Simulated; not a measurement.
Entries from a set of simulations; values are calculated unless marked as measured.

### How cost and error scale: generalised stacking fault on (111) (glide set) of a Ge-Si solid solution (72 atoms) repeated

The cell holds 72 atoms: 51 Ge and 21 Si. Cell: a = 6.849 Å, b = 11.862 Å, c = 19.604 Å, α = 90.0°, β = 86.7°, γ = 90.0°. It derives from Ge and Si. diamond-structure Ge (a = 5.5919 A), cell with z along [111], 1 x 3 x 2 periods; the third cell vector is tilted by 0.167 of 1/2[11-2] and lengthened by 0.2 A, so the cell holds one fault (glide set); displaced by a Gaussian of 0.01 A; 21 of 72 Ge sites given to Si at random (lattice constant by Vegard's rule between Ge and Si). The structure's axis is c.

```
method                      : Kohn-Sham DFT, PBE, PAW (set soft_2), plane waves (and 1 further level or step)
program                     : unnamed code
settings of one run         : cutoff 420 eV, 5×3×2 k-mesh, Fermi-Dirac occupations, smearing width 0.025 eV, threads 4, outputs asked (dos, eigenvalues, forces, populations, stress), repeats 1×1×1, PAW set soft 2
cost                        : 5 runs, 32 min in all on 4 threads of Arm Neoverse V1, shared host (the runs of this entry)
notes                       : The program’s warnings: slots ram shed. 11 levels are partly filled, by over 2 % (on the run’s k-points): at this level the cell shows no clear gap. Levels of broken or missing bonds inside a gap of the host would look the same. The geometry was built by rule, was displaced at random and isn’t relaxed at this level: its force components are 0.41 eV/Å r.m.s. The host structure and its lattice constant were typed by rule, without a check against the phase diagram.
free energy per atom        : -3227.5692 eV/atom
density                     : 4.485 g/cm³
pressure                    : 3.651 GPa
r.m.s. force component      : 0.4099 eV/Å
wall time of the 5 DFT runs : 32 min
```

Repeating the cell at Γ samples more k-points: in plane waves the energy difference from the dense mesh goes from 79.4 meV/atom at 72 atoms to 56.7 at 144, and the force difference from 182 to 42 meV/Å. At equal size the support functions lie 1.1 meV/atom below plane waves, likely because their grid holds more waves than 420 eV; no run tests this.

[Logs are printed without paths, hosts, clocks, repeated set-up lines and the standing remarks that a program may print on its own settings, such as how far it seeks lower states.]

[Hosts, paths, dates, database ids (printed as entryN), source tags and the programs' standing remarks are cut or masked in the printed files.]
